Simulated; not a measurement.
# ZnBr2 (model cell, started as fluorite): following an unstable mode, part 3 of 3

Aim: this structure of ZnBr2 (model cell, started as fluorite) is to be tested for unstable modes, and one is followed downhill.

DFT PBE, scalar-relativistic, plane waves, PAW.

So far. Step 4 (The mode frozen in, largest atomic shift 0.6 Å): The run ends at a pressure of -0.02 GPa, with forces up to 0.47 eV/Å. Step 5 (Energy along the mode, all amplitudes (two of the runs …): The lowest of the steps tried is the last one, at 0.6 Å, 238 meV/atom below the parent; the bottom of the well need not coincide with a step.

The structure was built from a prototype and need not be the compound's stable phase.

### 6. Relaxation from the frozen mode (continued)

Electrostatic potential energy in the ac plane of the conventional cell at fractional y = 0.000, with atoms of Zn within 0.2 Å of it. With pseudopotentials it is smooth inside the atoms' cores, unlike the true potential.

Ten even steps from '_' (-45 eV) to '@' (9 eV), each cell a mean:
```
..::**%%@@@@@@@@@@@@@@@@@@@@@@@@@@@@##==..
++**%%@@@@@@@@@@@@@@@@@@@@@@@@@@@@@@%%##**
@@@@@@@@@@@@@@@@@@@@@@@@@@@@@@@@@@@@@@@@@@
@@@@@@@@@@@@@@@@@@%%%%%%@@@@@@@@@@@@@@@@@@
@@@@@@@@@@@@@@@@##++--==**%%@@@@@@@@@@@@@@
@@@@@@@@@@@@@@%%++::__..--##@@@@@@@@@@@@@@
@@@@@@@@@@@@@@%%**::....==##%%@@@@@@@@@@@@
@@@@@@%%**==++%%%%**++**##%%##==++##@@@@@@
@@@@%%**______**%%@@@@@@@@##::____--%%@@@@
%%%%%%**..__::##@@@@@@@@@@%%==____==%%%%%%
--++##%%##**##@@@@@@@@@@@@@@%%####%%%%**==
__::++%%@@@@@@@@@@@@@@@@@@@@@@@@@@@@##--..
..::**%%@@@@@@@@@@@@@@@@@@@@@@@@@@@@##==..
++**%%@@@@@@@@@@@@@@@@@@@@@@@@@@@@@@%%##**
@@@@@@@@@@@@@@@@@@@@@@@@@@@@@@@@@@@@@@@@@@
@@@@@@@@@@@@@@@@@@%%%%%%@@@@@@@@@@@@@@@@@@
@@@@@@@@@@@@@@@@##++--==**%%@@@@@@@@@@@@@@
@@@@@@@@@@@@@@%%++::__..--##@@@@@@@@@@@@@@
@@@@@@@@@@@@%%%%**::....==##%%@@@@@@@@@@@@
@@@@@@%%**==++%%%%**++**##%%##==++##@@@@@@
@@@@%%**______**%%@@@@@@@@##::____--%%@@@@
%%%%%%**..__::##@@@@@@@@@@%%==____==%%%%%%
--++##%%##**##@@@@@@@@@@@@@@%%####%%%%**==
__::++%%@@@@@@@@@@@@@@@@@@@@@@@@@@@@##--..
```
Columns run along a (7.7 Å; values clipped at the 3rd and 97th percentile), rows up along c (11.9 Å), edges of the conventional cell, whose origin can differ from the input's. Atoms in or near the plane, at fractional coordinates: Zn at (0.00, 0.50), Zn at (0.00, 0.00), Zn at (0.50, 0.25), Zn at (0.50, 0.75).

ELF in the ac plane of the conventional cell at fractional y = 0.000, with atoms of Zn within 0.2 Å of it. It is the smooth field of the valence electrons, not physical close to the nuclei.

Ten even steps from '0' (0.00) to '9' (0.88), each cell a mean:
```
001111100000000111110
111000000000000000111
110000000000000000011
000000001111100000000
000000011111110000000
000123211000111232000
014788631000125787520
037999974111269999851
138986797311589679961
126987998301699779841
113699996201489998421
001256652000136763110
001111100000000111110
111000000000000000111
110000000000000000011
000000001111100000000
000000011111110000000
000123211000111232000
014788631000125787520
037999974111269999851
148986897311589669961
126987998301699879841
113699996201489998421
001256652000136763110
```
Columns run along a (7.7 Å), rows up along c (11.9 Å), edges of the conventional cell, whose origin can differ from the input's. Atoms in or near the plane, at fractional coordinates: Zn at (0.00, 0.50), Zn at (0.00, 0.00), Zn at (0.50, 0.25), Zn at (0.50, 0.75).

Valence density in the ac plane of the conventional cell at fractional y = 0.000, with atoms of Zn within 0.2 Å of it. It is the smooth field of the valence electrons, not physical close to the nuclei.

Ten steps, logarithmic in the rise over the least value, from '0' (0 e/Å³) to '9' (26 e/Å³), each cell a mean:
```
852000000000000000137
210000000000000000012
000000000000000000000
000000000011000000000
000000001344200000000
000000002698410000000
000011112587311111000
001223221222122332100
001233321100123333210
111233321000123333211
431222210000012222124
962111000000000011148
852000000000000000137
210000000000000000012
000000000000000000000
000000000011000000000
000000001344200000000
000000002698410000000
000011112587311111000
001223221222122332100
001233321100123333210
111233321000123333211
431222210000012222124
962111000000000011148
```
Columns run along a (7.7 Å), rows up along c (11.9 Å), edges of the conventional cell, whose origin can differ from the input's. Atoms in or near the plane, at fractional coordinates: Zn at (0.00, 0.50), Zn at (0.00, 0.00), Zn at (0.50, 0.25), Zn at (0.50, 0.75).

The distorted start has space group I4_1/acd; the relaxation ends in I4_1/acd.

### 7. The phases reached

The phases reached along the modes that were followed are set side by side.

Energies are those of the first relaxation, on the mesh of the frozen mode; space group, volume and gap are those of the last relaxation. Phases, by row:

| mode frozen in | space group | energy from parent (meV/atom) | volume (Å³/atom) | gap on mesh (eV) | lowest zone-centre optical mode (cm⁻¹) | largest shift (Å) |
| --- | --- | --- | --- | --- | --- | --- |
| parent | Fm-3m | 0 | 25.73 | 0 | – | – |
| q = (0, -0.5, -0.5), 145i cm⁻¹ | P4_2/nmc | -592.1 | 34.3 | 3.054 | 6 | 1.875 |
| q = (0.25, -0.5, -0.25), 127i cm⁻¹ | I4_1/acd | -350.5 | 29.28 | 0.953 | – | 1.433 |

### 8. What came out

- unstable mode of the parent: q = (0.25, -0.5, -0.25), 127i cm⁻¹
- depth at the lowest point sampled: 238 meV/atom
- largest atomic shift at that point: 0.6 Å
- space group reached (within 0.01 Å): I4_1/acd
- energy gained over the parent (first relaxation, on the mesh of the frozen mode): 351 meV/atom
- volume per atom, phase reached: 29.3 Å³
- gap on the k-mesh, phase reached: 0.953 eV

**Reading.** Along this mode the structure falls into I4_1/acd, 351 meV/atom below the parent. At the parent's cell the well is 237.9 meV/atom deep on the steps tried, with its lowest point at a shift of 0.6 Å. That is the last step tried, so the steps alone don't bracket the bottom of the well. Relaxing atoms and cell changes the gain by +112.57 meV/atom against the lowest step (energies at zero smearing). The modes of the phase reached were not computed on this path. Of the 2 patterns followed to their end from this parent, this one ends 242 meV/atom above the lowest, P4_2/nmc. Each path keeps the symmetry of its pattern, so a lower phase may lie along a pattern not tried. With no gap, or one that is small against the smearing, the frequencies hang on the k mesh and the smearing, most of all near Kohn anomalies. The volume moved by more than a tenth on the k mesh of the start, so the energy gain is rough. A semilocal functional can close a gap that the real compound would have, so the metallic treatment may be an artefact of the level. The starting cell was built on a prototype and not taken from a measurement, so the phase need not exist.

Wall times in the study that this comes from, which may hold more runs than are used here (PBE, ZnBr2, cutoff 420 eV), all on 4 threads of Arm Neoverse V2, shared host:

| run | atoms | k-mesh | q-mesh | runs | wall time |
| --- | --- | --- | --- | --- | --- |
| SCF | 3 | 6×6×6 | – | 1 | 0.44 s |
| cell relaxation | 3 | 6×6×6 | – | 1 | 1.4 s |
| cell relaxation | 3 | 10×10×10 | – | 1 | 3.6 s |
| cell relaxation | 3 | 12×12×12 | – | 1 | 5.1 s |
| DFPT phonons | 3 | 12×12×12 | – | 1 | 18 s |
| DFPT phonons | 3 | 12×12×12 | 4×4×4 | 1 | 9.3 min |
| SCF | 6 | 8×8×6 | – | 8 | 4 to 4.9 s each |
| cell relaxation | 6 | 8×8×6 | – | 1 | 3.1 min |
| cell relaxation | 6 | 6×6×2 | – | 1 | 5.2 s |
| DFPT phonons and Raman tensors | 6 | 6×6×2 | – | 1 | 6.3 min |
| SCF | 12 | 6×6×6 | – | 8 | 10 to 12 s each |
| cell relaxation | 12 | 6×6×6 | – | 1 | 3.2 min |

[Logs are printed without paths, hosts, clocks, repeated set-up lines and the standing remarks that a program may print on its own settings, such as how far it seeks lower states.]

[Hosts, paths, dates, database ids (printed as entryN), source tags and the programs' standing remarks are cut or masked in the printed files.]
